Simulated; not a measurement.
# Simulated STM of Al(100)-(2x1) missing row, part 3 of 3

Aim: Tersoff-Hamann images and vacuum spectra of Al(100)-(2x1) missing row.

Plane-wave DFT, PBE, built-in PAW (the session's first sound run).

So far, work function, upper face (eV): step 2 (relaxation) 4.33; step 3 (band densities for the images) 4.37.

## 4. Varying the input

Level of this step: plane-wave DFT, PBE, built-in PAW; Tersoff-Hamann images.

A run with a changed input: it repeats the earlier run that gave the images with kpoints.mp_grid.grid from [10, 20, 1] to [3, 5, 1]; its output block differs too.

input.yaml

```yaml
crystal:
  lattice:
    - [5.7275649276, 0.0, 0.0]
    - [0.0, 2.8637824638, 0.0]
    - [0.0, 0.0, 23.075]
  atoms:
    - { symbol: Al, position: [0.25, 0.5, 0.3683640303] }
    - { symbol: Al, position: [0.75, 0.5, 0.3683640303] }
    - { symbol: Al, position: [0.0, 0.0, 0.4561213434] }
    - { symbol: Al, position: [0.5, 0.0, 0.4561213434] }
    - { symbol: Al, position: [0.257965502, 0.5, 0.5472860354] }
    - { symbol: Al, position: [0.742034498, 0.5, 0.5472860354] }
    - { symbol: Al, position: [0.0, 0.0, 0.6305606617] }
kpoints:
  mp_grid: { grid: [3, 5, 1] }
hamiltonian:
  xc: pbe
scf:
  occupations: { method: fermi_dirac, width: 0.05 }
  convergence: { dr2_threshold: 1.0e-09 }
  n_extra_bands: 17
efield:
  axis: 3
  dipole_correction: true
  ramp_position: 0.97
  ramp_width: 0.06
output:
  band_densities: [{ e_range: [-1.0, 0] }, { e_range: [0, 1.0] }]
  write_potential: true
  write_density: true
  volumetric_format: npy
```

On the command line:

```sh
$ dft run input.yaml --threads 2 --pin off --max-ram 3072MiB --backend cpu --events-out ev --progress --plain --runs-dir out
```

Numbers of over 12 decimals in the logs are rounded to 6 here.

Output:

```text
[...]
Crystal: 7 atoms, lattice volume = 378.488 Å³
Basis set: ecut = 420 eV, 7423 PW (Γ)
Bands: 28, of which v1, the nominal top of the filled ones, is band 11 counted from 1 (10 counted from 0)
Symmetry: 4 space group operations
[...]
k-points: 6 of 15
[...]
SCF iter   1: F=—  HF=-3760.378461 eV  |F-HF|=—  |Δ(HF+E_count)|=         —  Δρ=2.25e-3  dr2=2.12e-1  ethr=1.77e-3  p=-0.012 e·Å  D=-5.58e-3 V/Å  ΔV_dip=0.13 eV  dr2_dipole=1.02e-4  V_vac-E_F(+/−)=4.33/4.21 eV  ⟨swp⟩=8.3  Hψ=1116  notcnv=0  defer=26
[...]
SCF iter   9: F=-3760.350563 eV  HF=-3760.350563 eV  |F-HF|=1.49e-9  |Δ(HF+E_count)|=   3.99e-8  Δρ=2.81e-7  dr2=4.78e-10  ethr=4.76e-12  p=0.009 e·Å  D=4.09e-3 V/Å  ΔV_dip=-0.09 eV  dr2_dipole=5.53e-12  V_vac-E_F(+/−)=4.49/4.58 eV  ⟨swp⟩=17.0  Hψ=1294  notcnv=0
SCF 1 converged in 9 iterations: F = -3760.350563 eV  dr2 = 4.78e-10
[...]
SCF converged after 9 iterations
Free energy (F): -3760.350563 eV
[...]
Internal energy: -3760.319323 eV  (E = F + TS)
E sigma→0 (E₀):  -3760.334943 eV
Entropy (-TS):   -0.031240 eV (-4.463 meV/atom)
Fermi energy:    -0.653971 eV
Dipole field:    D = 0.004094 V/Å  (p = 0.008563 e·Å, saw-weighted, corrected)
Work function:   Φ+ = 4.4867 eV   Φ− = 4.5811 eV
[...]
--- Band table (eV; the first three rows and the last of 6) ---
  k-point 0: bands = [... 7 lower, -4.0379, -2.4159, -1.8964, -1.1919, 0.1848, 1.3704, 1.7258, 3.0678, ... 13 higher]
  k-point 1: bands = [... 7 lower, -3.3563, -1.7374, -1.2268, -0.5307, -0.0078, 0.8505, 1.7227, 2.0451, ... 13 higher]
  k-point 2: bands = [... 7 lower, -2.0743, -1.9981, -1.3328, -0.8458, -0.3328, 0.0030, 0.2574, 0.7575, ... 13 higher]
  k-point 5: bands = [... 7 lower, -2.5128, -1.7465, -1.2108, -0.7609, -0.2809, -0.0940, 0.6634, 1.3574, ... 13 higher]
--- Band densities, each state counted as filled ---
  window                                       electrons  max residual (eV)  cut levels
  e_range: [-1, 0]                              3.600000             7.8e-6           0
  e_range: [0, 1]                               3.600000             6.5e-5           0
```

It took 7.2 s on 2 threads of Arm Neoverse N1, shared host; peak memory 0.46 GiB; 13 s of CPU time.

```csv
quantity,this run,earlier run,difference
"work function, upper face (eV)",4.487,4.366,0.12
"work function, lower face (eV)",4.581,4.401,0.18
dipole along the normal (e·Å),0.008563,0.003142,0.0054
decay constant at -1 V (Å⁻¹),1.192,1.174,0.018
"corrugation at -1 V, setpoint from 3.5 Å (Å)",1.085,1.085,2.8e-4
decay constant at +1 V (Å⁻¹),1.117,1.104,0.013
"corrugation at +1 V, setpoint from 3.5 Å (Å)",0.6965,0.8605,-0.16
```

What moves beyond 0.01 in its unit (for the dipole 0.5 % and 5e-5 e·Å, for corrugations under 0.1 Å a tenth of their size): dipole along the normal (+0.00542 e·Å), work function, lower face (+0.18 eV), corrugation at +1 V, setpoint from 3.5 Å (-0.164 Å), work function, upper face (+0.12 eV) and decay constant at -1 V (+0.018 Å⁻¹), among others.

The change shows in the results, which are not taken further.

## 5. A changed input

An input spoilt on purpose, to show how the run answers: it repeats the earlier run that gave the images with scf.occupations from method: fermi_dirac, width: 0.05 removed, and scf.max_iter set to 100; its output block differs too.

input.yaml: that of step 4 with these lines changed.

```diff
@@ -14,3 +14,3 @@
 kpoints:
-  mp_grid: { grid: [3, 5, 1] }
+  mp_grid: { grid: [10, 20, 1] }
 hamiltonian:
@@ -18,5 +18,5 @@
 scf:
-  occupations: { method: fermi_dirac, width: 0.05 }
   convergence: { dr2_threshold: 1.0e-09 }
   n_extra_bands: 17
+  max_iter: 100
 efield:
```

Output:

```text
Error: YAML parse error: `scf.occupations.method` is required: fixed only where the cell keeps a band gap throughout the run, explicit beside scf.occupations.values (under evaluate: without them), else a smearing such as fermi_dirac (scf.occupations.width is optional; its entry in the input reference gives the default)
```

Wall time 0.03 s (2 threads); peak memory 0.022 GiB.

The input was rejected at the start.

The program's message: “Error: YAML parse error: `scf.occupations.method` is required: fixed only where the cell keeps a band gap throughout the run, explicit beside scf.occupations.values (under evaluate: without them), els …”

The fault put into the input: no occupation method.

## 6. Outcome

```json
{
 "work function": "4.37 eV",
 "filled states, sample bias -0.3 V, setpoint the mean density at 3.5 Å": "corrugation 0.89 Å, highest over Al",
 "filled states, sample bias -1 V, setpoint the mean density at 3.5 Å": "corrugation 1.1 Å, highest over Al",
 "filled states, sample bias -2 V, setpoint the mean density at 3.5 Å": "corrugation 1.1 Å, highest over Al",
 "empty states, sample bias +0.3 V, setpoint the mean density at 3.5 Å": "corrugation 1.00 Å, highest over Al",
 "empty states, sample bias +1 V, setpoint the mean density at 3.5 Å": "corrugation 0.86 Å, highest over Al",
 "empty states, sample bias +2 V, setpoint the mean density at 3.5 Å": "corrugation 0.67 Å, highest over Al"
}
```

The bright spots lie over Al in the filled states and over Al in the empty states, with corrugations from 0.67 to 1.1 Å. Between 3 and 5 Å the density falls as exp(−2κz) with κ from 1.06 to 1.19 Å⁻¹, so the current drops by a factor of 8.3 to 11 per ångström. The Tersoff-Hamann model takes an s-wave tip and leaves out forces between tip and sample. The in-plane cell was held at the value typed in, not relaxed.

[Logs are printed without paths, hosts, clocks, repeated set-up lines and the standing remarks that a program may print on its own settings, such as how far it seeks lower states.]

[Hosts, paths, dates, database ids (printed as entryN), source tags and the programs' standing remarks are cut or masked in the printed files.]
